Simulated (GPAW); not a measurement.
**Work function of 1T-SiSTe monolayer at several levels**

Wanted: work functions and dipole of 1T-SiSTe monolayer, with the cost of each level.

Method: GPAW, PAW setups; layer in a repeated cell with vacuum, relaxation of atoms and in-plane cell, in the first sound run; inputs show where later runs differ, in GPAW 26.7.0.

### Step 1. The structure

The cell holds 3 atoms: 1 Te, 1 Si and 1 S. Its edges and angles: a = 3.361 Å, b = 3.361 Å, c = 16.305 Å, α = 90.0°, β = 90.0°, γ = 120.0°. Vacuum lies along c.

Coordinates:

```cif
data_structure
_symmetry_space_group_name_H-M 'P 1'
_symmetry_Int_Tables_number 1
_cell_length_a 3.3613
_cell_length_b 3.3613
_cell_length_c 16.3048
_cell_angle_alpha 90.000
_cell_angle_beta 90.000
_cell_angle_gamma 120.000
_cell_volume 159.54
loop_
_atom_site_label
_atom_site_type_symbol
_atom_site_fract_x
_atom_site_fract_y
_atom_site_fract_z
_atom_site_occupancy
Te1 Te 0.66667 0.33333 0.42932 1
Si2 Si 0.00000 0.00000 0.51582 1
S3 S 0.33333 0.66667 0.57068 1
```

### Step 2. Relaxation

The atoms are relaxed first, since the surface dipole, and with it the work function, follows the positions of the outer layers.

The input, run.py:

```python
import json
import numpy as np
from ase import Atoms
from ase.filters import FrechetCellFilter
from ase.optimize import BFGS
from gpaw import GPAW, PW

slab = Atoms(
    ['Te', 'Si', 'S'],
    positions=[
        [1.68065, 0.97032, 7.00000],
        [0.00000, 0.00000, 8.41035],
        [-0.00000, 1.94065, 9.30478]],
    cell=[[3.3613, 0.0, 0.0], [-1.68065, 2.91097, 0.0], [0.0, 0.0, 16.3048]],
    pbc=[True, True, True])

slab.calc = GPAW(mode=PW(600), xc='PBE', kpts={'size': (9, 9, 1), 'gamma': True},
                 occupations={'name': 'fermi-dirac', 'width': 0.05}, nbands='200%',
                 convergence={'density': 1e-05}, maxiter=200,
                 symmetry={'tolerance': 1e-3}, txt='slab.txt')
result = {}
# The in-plane cell is free; stress needs a cell that repeats along all three vectors
path = []
opt = BFGS(FrechetCellFilter(slab, mask=[1, 1, 0, 0, 0, 1]), maxstep=0.2)
opt.attach(lambda: path.append((slab.get_potential_energy(), slab.positions.tolist(), slab.get_forces().tolist())))
result['relaxed'] = bool(opt.run(fmax=0.02, steps=45))
result['path'] = path
result['cell'] = slab.cell.tolist()
print('in-plane lattice', slab.cell.cellpar().round(4)[[0, 1, 5]])
energy = slab.get_potential_energy()
fermi = slab.calc.get_fermi_level()
v = slab.calc.get_electrostatic_potential().mean((0, 1)) - fermi
n = slab.calc.get_pseudo_density().mean((0, 1))
L = slab.cell[2, 2]
z = np.arange(len(v)) * L / len(v)
low, high = slab.positions[:, 2].min(), slab.positions[:, 2].max()
below, above = np.interp([low - 4.8, high + 4.8], z, v)
slopes = [np.interp(x, z, np.gradient(v, z)) for x in (low - 4.8, high + 4.8)]
eps = np.array([[slab.calc.get_eigenvalues(k, s) for k in range(len(slab.calc.get_ibz_k_points()))]
                for s in range(slab.calc.get_number_of_spins())]) - fermi
top, bottom = eps[eps < 0].max(), eps[eps > 0].min()
dipole = slab.get_dipole_moment()[2]
print(f'energy {energy:.4f} eV, Fermi level {fermi:.4f} eV, dipole {dipole:.5f} e A')
print(f'potential 4.8 A off the faces, from the Fermi level: lower {below:.4f} eV, upper {above:.4f} eV')
print(f'slope of the potential there: lower {slopes[0]:.5f}, upper {slopes[1]:.5f} eV/A')
print(f'nearest levels on the mesh: {top:.4f} and {bottom:.4f} eV')
print('magnetic moment', round(slab.get_magnetic_moment(), 3))
result.update(energy=energy, fermi=fermi, dipole=dipole, below=below, above=above, slopes=slopes, edges=[top, bottom],
              z=z.tolist(), v=v.tolist(), n=n.tolist(), positions=slab.positions.tolist(),
              forces=slab.get_forces(apply_constraint=False).tolist(), moments=slab.get_magnetic_moments().tolist())
json.dump(result, open('result.json', 'w'))
```

Run with:

```sh
> OMP_NUM_THREADS=1 OPENBLAS_NUM_THREADS=1 python run.py
```

The program printed:

```text
Step          Energy          fmax
BFGS:    0      -10.550004        6.136455
BFGS:    1      -11.883693        4.123001
BFGS:    2      -12.937598        1.422116
BFGS:    3      -13.030626        0.546426
BFGS:    4      -13.043405        0.322511
BFGS:    5      -13.048712        0.314716
BFGS:    6      -13.057032        0.209449
BFGS:    7      -13.061348        0.189209
BFGS:    8      -13.062935        0.117391
BFGS:    9      -13.063263        0.056131
BFGS:   10      -13.063381        0.022087
BFGS:   11      -13.063412        0.005087
in-plane lattice [  3.5322   3.5322 120.    ]
energy -13.0592 eV, Fermi level -0.3640 eV, dipole -0.06269 e A
potential 4.8 A off the faces, from the Fermi level: lower 4.5959 eV, upper 4.8337 eV
slope of the potential there: lower -0.06429, upper -0.06414 eV/A
nearest levels on the mesh: -0.1597 and 0.0564 eV
magnetic moment 0.0
```

Run time: 3.4 min. Hardware: 1 thread of Arm Neoverse V2, shared host; peak memory 0.29 GiB.

Numbers from this step:

| Quantity | Value |
| --- | --- |
| dipole along the normal | -0.06269 e·Å |
| levels nearest the Fermi level on the mesh | -0.1597, 0.05642 eV from the Fermi level |

Table of electrostatic potential energy of an electron (without an applied field's), less the Fermi level, planar mean by z:

```tsv
z (Å)	electrostatic potential energy of an electron (without an applied field's), less the Fermi level, planar mean (eV)
0	4.72
1	4.65
2	4.59
3	4.52
4	4.42
5	3.78
6	-5.23
7	-14.8
8	-7.36
9	-7.24
10	-7.65
11	4.38
12	4.96
13	4.93
14	4.86
15	4.80
16	4.73
```

The pseudo valence density, planar mean oscillates, so the rows of the table below give means over windows of 1 Å about each position, cut where the curve ends. Its maxima inside the range that stand out by 2 % of the span (Å: e/Å³): 6.1: 0.300, 7.3: 0.363, 9.3: 0.433, 9.9: 0.342. Its minima: 6.6: 0.103, 8.3: 0.201, 9.7: 0.332.

Pseudo valence density, planar mean against z; means over each step:

```tsv
z (Å)	pseudo valence density, planar mean (e/Å³)
2	7.1e-6
3	1.3e-4
4	0.00229
5	0.0378
6	0.218
7	0.256
8	0.253
9	0.358
10	0.301
11	0.0516
12	0.00242
13	1.2e-4
14	5.8e-6
```

The relaxation lowered the energy of the cell by 2.52 eV (energies extrapolated to zero smearing; the optimiser's log prints free energies). The largest force left on a free atom is 0.0051 eV/Å.

### Step 3. The slab's potential

The work function is the vacuum plateau of the electrostatic potential less the Fermi level; a dipole layer lets the two faces have plateaus of their own.

This step: GPAW, PAW setups; slab in vacuum (GPAW 26.7.0).

The cell differs from the one that the last finished run ended in (c 16.305 → 16.999 Å).

run.py: that of step 2 with these lines changed.

```diff
@@ -3,4 +3,2 @@
 from ase import Atoms
-from ase.filters import FrechetCellFilter
-from ase.optimize import BFGS
 from gpaw import GPAW, PW
@@ -10,21 +8,14 @@
     positions=[
-        [1.68065, 0.97032, 7.00000],
-        [0.00000, 0.00000, 8.41035],
-        [-0.00000, 1.94065, 9.30478]],
-    cell=[[3.3613, 0.0, 0.0], [-1.68065, 2.91097, 0.0], [0.0, 0.0, 16.3048]],
-    pbc=[True, True, True])
+        [1.76611, 1.01966, 7.00000],
+        [0.00000, -0.00000, 8.74127],
+        [-0.00000, 2.03933, 9.99877]],
+    cell=[[3.53221, -0.0, 0.0], [-1.76611, 3.05899, 0.0], [0.0, 0.0, 16.9988]],
+    pbc=[True, True, False])
 
-slab.calc = GPAW(mode=PW(600), xc='PBE', kpts={'size': (9, 9, 1), 'gamma': True},
+slab.calc = GPAW(mode=PW(400), xc='PBE', kpts={'size': (9, 9, 1), 'gamma': True},
                  occupations={'name': 'fermi-dirac', 'width': 0.05}, nbands='200%',
                  convergence={'density': 1e-05}, maxiter=200,
+                 poissonsolver={'dipolelayer': 'xy'},
                  symmetry={'tolerance': 1e-3}, txt='slab.txt')
 result = {}
-# The in-plane cell is free; stress needs a cell that repeats along all three vectors
-path = []
-opt = BFGS(FrechetCellFilter(slab, mask=[1, 1, 0, 0, 0, 1]), maxstep=0.2)
-opt.attach(lambda: path.append((slab.get_potential_energy(), slab.positions.tolist(), slab.get_forces().tolist())))
-result['relaxed'] = bool(opt.run(fmax=0.02, steps=45))
-result['path'] = path
-result['cell'] = slab.cell.tolist()
-print('in-plane lattice', slab.cell.cellpar().round(4)[[0, 1, 5]])
 energy = slab.get_potential_energy()
```

The program printed:

```text
energy -13.0347 eV, Fermi level -0.5499 eV, dipole -0.04240 e A
potential 4.8 A off the faces, from the Fermi level: lower 4.3745 eV, upper 5.0804 eV
slope of the potential there: lower -0.00018, upper 0.00001 eV/A
nearest levels on the mesh: -0.1614 and 0.0568 eV
magnetic moment 0.0
```

The job ended after 12 s (1 thread; peak memory 0.18 GiB).

This step gave:

```yaml
dipole_along_the_normal: -0.04240 e·Å
levels_nearest_the_fermi_level_on_the_mesh: -0.1614, 0.05677 eV from the Fermi level
upper_work_function: 5.080 eV
lower_work_function: 4.375 eV
```

Electrostatic potential energy of an electron (without an applied field's), less the Fermi level, planar mean against z:

```tsv
z (Å)	electrostatic potential energy of an electron (without an applied field's), less the Fermi level, planar mean (eV)
0.0	4.73
0.5	4.37
1.0	4.37
1.5	4.37
2.0	4.37
2.5	4.37
3.0	4.37
3.5	4.37
4.0	4.36
4.5	4.32
5.0	4.14
5.5	3.39
6.0	0.408
6.5	-9.46
7.0	-21.0
7.5	-10.3
8.0	-4.06
8.5	-9.91
9.0	-10.3
9.5	-8.04
10.0	-15.7
10.5	-3.38
11.0	3.16
11.5	4.68
12.0	5.00
12.5	5.06
13.0	5.08
13.5	5.08
14.0	5.08
14.5	5.08
15.0	5.08
15.5	5.08
16.0	5.08
16.5	5.08
```

The pseudo valence density, planar mean by z:

z (Å), pseudo valence density, planar mean (e/Å³) and a bar from the least value:
```
     0.00      0.000 
     0.64      0.000 
     1.06      0.000 
     1.70      0.000 
     2.34      0.000 
     2.97      0.000 
     3.40      0.000 
     4.04      0.001 
     4.67      0.004 
     5.31      0.025 ##
     5.74      0.080 ######
     6.37      0.286 #####################
     7.01      0.103 #######
     7.44      0.340 #########################
     8.07      0.290 #####################
     8.71      0.201 ###############
     9.35      0.389 ############################
     9.77      0.413 ##############################
    10.41      0.329 ########################
    11.05      0.086 ######
    11.47      0.023 ##
    12.11      0.003 
    12.75      0.000 
    13.39      0.000 
    13.81      0.000 
    14.45      0.000 
    15.09      0.000 
    15.72      0.000 
    16.15      0.000 
    16.79      0.000
```

The potential is flat to 1.8e-4 eV/Å where it is read, so the vacuum is wide enough.

### Step 4. Self-consistent run: xc = "RPBE"

The same geometry under RPBE, to see how far the functional moves the levels against the vacuum.

run.py: that of step 3 with these lines changed.

```diff
@@ -14,3 +14,3 @@
 
-slab.calc = GPAW(mode=PW(400), xc='PBE', kpts={'size': (9, 9, 1), 'gamma': True},
+slab.calc = GPAW(mode=PW(400), xc='RPBE', kpts={'size': (9, 9, 1), 'gamma': True},
                  occupations={'name': 'fermi-dirac', 'width': 0.05}, nbands='200%',
```

The program printed:

```text
energy -12.0899 eV, Fermi level -0.4216 eV, dipole -0.04307 e A
potential 4.8 A off the faces, from the Fermi level: lower 4.2378 eV, upper 4.9550 eV
slope of the potential there: lower -0.00020, upper 0.00002 eV/A
nearest levels on the mesh: -0.1947 and 0.0625 eV
magnetic moment 0.0
```

It took 12 s on 1 thread; peak memory 0.18 GiB.

This step gave:

* dipole along the normal: -0.04307 e·Å
* levels nearest the Fermi level on the mesh: -0.1947, 0.06245 eV from the Fermi level
* upper work function: 4.955 eV
* lower work function: 4.238 eV

The electrostatic potential energy of an electron (without an applied field's), less the Fermi level, planar mean by z:

```tsv
z (Å)	electrostatic potential energy of an electron (without an applied field's), less the Fermi level, planar mean (eV)
0.0	4.60
0.5	4.24
1.0	4.24
1.5	4.24
2.0	4.24
2.5	4.24
3.0	4.24
3.5	4.23
4.0	4.22
4.5	4.18
5.0	4.00
5.5	3.26
6.0	0.282
6.5	-9.59
7.0	-21.2
7.5	-10.4
8.0	-4.17
8.5	-10.0
9.0	-10.4
9.5	-8.17
10.0	-15.8
10.5	-3.49
11.0	3.03
11.5	4.55
12.0	4.87
12.5	4.94
13.0	4.95
13.5	4.95
14.0	4.95
14.5	4.96
15.0	4.96
15.5	4.95
16.0	4.95
16.5	4.95
```

The pseudo valence density, planar mean by z:

```tsv
z (Å)	pseudo valence density, planar mean (e/Å³)
0.00	6.8e-7
0.42	7.3e-7
0.85	8.1e-7
1.27	1.1e-6
1.91	1.0e-6
2.34	5.1e-6
2.76	1.9e-5
3.19	6.4e-5
3.61	2.2e-4
4.04	7.1e-4
4.46	0.00229
4.89	0.00754
5.52	0.0456
5.95	0.135
6.37	0.286
6.80	0.174
7.22	0.212
7.65	0.362
8.07	0.290
8.71	0.201
9.14	0.317
9.56	0.434
9.99	0.337
10.41	0.329
10.84	0.154
11.26	0.0450
11.90	0.00610
12.32	0.00168
12.75	4.7e-4
13.17	1.3e-4
13.60	3.7e-5
14.02	1.1e-5
14.45	3.4e-6
14.87	1.4e-6
15.51	0
15.94	-5.4e-7
16.36	-5.9e-7
16.79	-6.2e-7
```

Force by atom:

```tsv
atom	x (eV/Å)	y (eV/Å)	z (eV/Å)	size
Te1	0.000	0.000	-0.111	0.111
Si2	0.000	0.000	-0.002	0.002
S3	0.000	0.000	0.113	0.113
```

The upper face's work function is 4.955 eV, against 5.080 eV in the first plane-wave PBE run at this geometry.

### Step 5. Self-consistent run: xc = "LDA"

The same geometry under LDA, to see how far the functional moves the levels against the vacuum.

run.py: that of step 4 with these lines changed.

```diff
@@ -14,3 +14,3 @@
 
-slab.calc = GPAW(mode=PW(400), xc='RPBE', kpts={'size': (9, 9, 1), 'gamma': True},
+slab.calc = GPAW(mode=PW(400), xc='LDA', kpts={'size': (9, 9, 1), 'gamma': True},
                  occupations={'name': 'fermi-dirac', 'width': 0.05}, nbands='200%',
```

The program printed:

```text
energy -14.8662 eV, Fermi level -0.8419 eV, dipole -0.04018 e A
potential 4.8 A off the faces, from the Fermi level: lower 4.6865 eV, upper 5.3553 eV
slope of the potential there: lower -0.00014, upper 0.00000 eV/A
nearest levels on the mesh: -0.1244 and 0.0467 eV
magnetic moment 0.0
```

Wall time 12 s (1 thread); peak memory 0.17 GiB.

This step gave:

| Quantity | Value |
| --- | --- |
| dipole along the normal | -0.04018 e·Å |
| levels nearest the Fermi level on the mesh | -0.1244, 0.04666 eV from the Fermi level |
| upper work function | 5.355 eV |
| lower work function | 4.687 eV |

Electrostatic potential energy of an electron (without an applied field's), less the Fermi level, planar mean against z:

z (Å), electrostatic potential energy of an electron (without an applied field's), less the Fermi level, planar mean (eV) and a bar from the least value:
```
      0.0        5.0 ##############################
      0.5        4.7 #############################
      1.0        4.7 #############################
      1.5        4.7 #############################
      2.0        4.7 #############################
      2.5        4.7 #############################
      3.0        4.7 #############################
      3.5        4.7 #############################
      4.0        4.7 #############################
      4.5        4.6 #############################
      5.0        4.5 #############################
      5.5        3.7 ############################
      6.0        0.7 #########################
      6.5       -9.1 #############
      7.0      -20.7 
      7.5      -10.0 ############
      8.0       -3.8 ###################
      8.5       -9.6 #############
      9.0      -10.0 ############
      9.5       -7.8 ###############
     10.0      -15.5 ######
     10.5       -3.1 ####################
     11.0        3.4 ############################
     11.5        4.9 ##############################
     12.0        5.3 ##############################
     12.5        5.3 ##############################
     13.0        5.4 ##############################
     13.5        5.4 ##############################
     14.0        5.4 ##############################
     14.5        5.4 ##############################
     15.0        5.4 ##############################
     15.5        5.4 ##############################
     16.0        5.4 ##############################
     16.5        5.4 ##############################
```

The upper face's work function is 5.355 eV, against 5.080 eV in the first plane-wave PBE run at this geometry.

### Step 6. OptPBE vdW: xc = "optPBE-vdW"

The same geometry under optPBE-vdW, to see how far the functional moves the levels against the vacuum (the van der Waals functionals take revPBE setups).

run.py: that of step 5 with these lines changed.

```diff
@@ -14,3 +14,3 @@
 
-slab.calc = GPAW(mode=PW(400), xc='LDA', kpts={'size': (9, 9, 1), 'gamma': True},
+slab.calc = GPAW(mode=PW(400), xc='optPBE-vdW', kpts={'size': (9, 9, 1), 'gamma': True},
                  occupations={'name': 'fermi-dirac', 'width': 0.05}, nbands='200%',
```

The program printed:

```text
energy -38.7521 eV, Fermi level -0.6711 eV, dipole -0.04402 e A
potential 4.8 A off the faces, from the Fermi level: lower 4.5479 eV, upper 5.2810 eV
slope of the potential there: lower -0.00028, upper 0.00004 eV/A
nearest levels on the mesh: -0.1981 and 0.0751 eV
magnetic moment 0.0
```

The job ended after 19 s (1 thread; peak memory 0.31 GiB).

This step gave:

| Quantity | Value |
| --- | --- |
| dipole along the normal | -0.04402 e·Å |
| levels nearest the Fermi level on the mesh | -0.1981, 0.07513 eV from the Fermi level |
| upper work function | 5.281 eV |
| lower work function | 4.548 eV |

The electrostatic potential energy of an electron (without an applied field's), less the Fermi level, planar mean by z:

z (Å), electrostatic potential energy of an electron (without an applied field's), less the Fermi level, planar mean (eV) and a bar from the least value:
```
      0.0        4.9 ##############################
      0.5        4.5 #############################
      1.0        4.5 #############################
      1.5        4.5 #############################
      2.0        4.5 #############################
      2.5        4.5 #############################
      3.0        4.5 #############################
      3.5        4.5 #############################
      4.0        4.5 #############################
      4.5        4.5 #############################
      5.0        4.3 #############################
      5.5        3.5 ############################
      6.0        0.5 #########################
      6.5       -9.5 #############
      7.0      -21.0 
      7.5      -10.4 ############
      8.0       -4.1 ###################
      8.5      -10.0 #############
      9.0      -10.3 ############
      9.5       -8.0 ###############
     10.0      -15.7 ######
     10.5       -3.3 ####################
     11.0        3.3 ############################
     11.5        4.8 #############################
     12.0        5.2 ##############################
     12.5        5.3 ##############################
     13.0        5.3 ##############################
     13.5        5.3 ##############################
     14.0        5.3 ##############################
     14.5        5.3 ##############################
     15.0        5.3 ##############################
     15.5        5.3 ##############################
     16.0        5.3 ##############################
     16.5        5.3 ##############################
```

The upper face's work function is 5.281 eV, against 5.080 eV in the first plane-wave PBE run at this geometry.

### Step 7. Self-consistent run: xc = "vdW-DF2"

The same geometry under vdW-DF2, to see how far the functional moves the levels against the vacuum (the van der Waals functionals take revPBE setups).

run.py: that of step 6 with these lines changed.

```diff
@@ -14,3 +14,3 @@
 
-slab.calc = GPAW(mode=PW(400), xc='optPBE-vdW', kpts={'size': (9, 9, 1), 'gamma': True},
+slab.calc = GPAW(mode=PW(400), xc='vdW-DF2', kpts={'size': (9, 9, 1), 'gamma': True},
                  occupations={'name': 'fermi-dirac', 'width': 0.05}, nbands='200%',
```

The program printed:

```text
energy -166.4092 eV, Fermi level -0.7663 eV, dipole -0.04742 e A
potential 4.8 A off the faces, from the Fermi level: lower 4.6752 eV, upper 5.4653 eV
slope of the potential there: lower -0.00055, upper 0.00011 eV/A
nearest levels on the mesh: -0.1884 and 0.0656 eV
magnetic moment 0.0
```

The job ended after 19 s (1 thread; peak memory 0.31 GiB).

This step gave:

```yaml
dipole_along_the_normal: -0.04742 e·Å
levels_nearest_the_fermi_level_on_the_mesh: -0.1884, 0.06562 eV from the Fermi level
upper_work_function: 5.465 eV
lower_work_function: 4.675 eV
```

Table of electrostatic potential energy of an electron (without an applied field's), less the Fermi level, planar mean by z:

```tsv
z (Å)	electrostatic potential energy of an electron (without an applied field's), less the Fermi level, planar mean (eV)
0.0	5.07
0.5	4.68
1.0	4.68
1.5	4.68
2.0	4.68
2.5	4.67
3.0	4.67
3.5	4.67
4.0	4.66
4.5	4.60
5.0	4.38
5.5	3.55
6.0	0.445
6.5	-9.52
7.0	-21.2
7.5	-10.5
8.0	-4.20
8.5	-10.1
9.0	-10.4
9.5	-8.01
10.0	-15.6
10.5	-3.23
11.0	3.39
11.5	5.00
12.0	5.36
12.5	5.44
13.0	5.46
13.5	5.46
14.0	5.46
14.5	5.47
15.0	5.47
15.5	5.47
16.0	5.47
16.5	5.47
```

The upper face's work function is 5.465 eV, against 5.080 eV in the first plane-wave PBE run at this geometry.

(Part 1 of 2 ends here.)

[Logs are printed without paths, hosts, clocks, repeated set-up lines and the standing remarks that a program may print on its own settings, such as how far it seeks lower states.]

[Hosts, paths, dates, database ids (printed as entryN), source tags and the programs' standing remarks are cut or masked in the printed files.]
